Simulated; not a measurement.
In doubt: one-shot GW on d or f shells is unsure, so the values of those runs are not to be relied on.

Rows from a G0W0 calculation on CuCl (honeycomb monolayer) (G0W0 on PBE, plane waves, PAW; 3×3×1 mesh, 186 empty bands, screening to 42 eV), in eV. Spin-orbit coupling is left out.

```tsv
row	k	band	start	Σx	Σc at the solution	Vxc
A	Γ	v1	-4.387	-41.511	6.777	-33.789
B	Γ	c2	-0.642	-1.855	-1.743	-3.858
C	Γ	c1	-3.246	-7.213	-3.795	-11.648
```

Q: Work out each quasiparticle level and how far it moved.

The quasiparticle equation reads E = start + Σx + Σc(E) − Vxc.

```tsv
row	E (eV)	shift (eV)
A	-5.332	−0.945
B	-0.382	+0.260
C	-2.606	+0.640
```

Limits: not at the basis limit; coarse mesh for a sheet; d shell near the gap, gap tends to lie low.

Cost of the run (G0W0, PBE, CuCl, 2 atoms, k-mesh 3×3×1, cutoff 420 eV, 186 empty bands, screening cutoff 42 eV, contour deformation): 6.3 s of wall time on 8 threads of Arm Neoverse V1, shared host.

[Paths, hosts, dates, memory and timing lines, banners, echoed tables and standing remarks are left out of the program output.]

[Logs are printed without paths, hosts, clocks, repeated set-up lines and the standing remarks that a program may print on its own settings, such as how far it seeks lower states.]

[Runs of the session that timed out or met a known fault of the program may be left out.]

[Cells called generated may have been cut or substituted from an entry of the Crystallography Open Database or the Materials Project.]

[Hosts, paths, dates, database ids (printed as entryN), source tags and the programs' standing remarks are cut or masked in the printed files.]
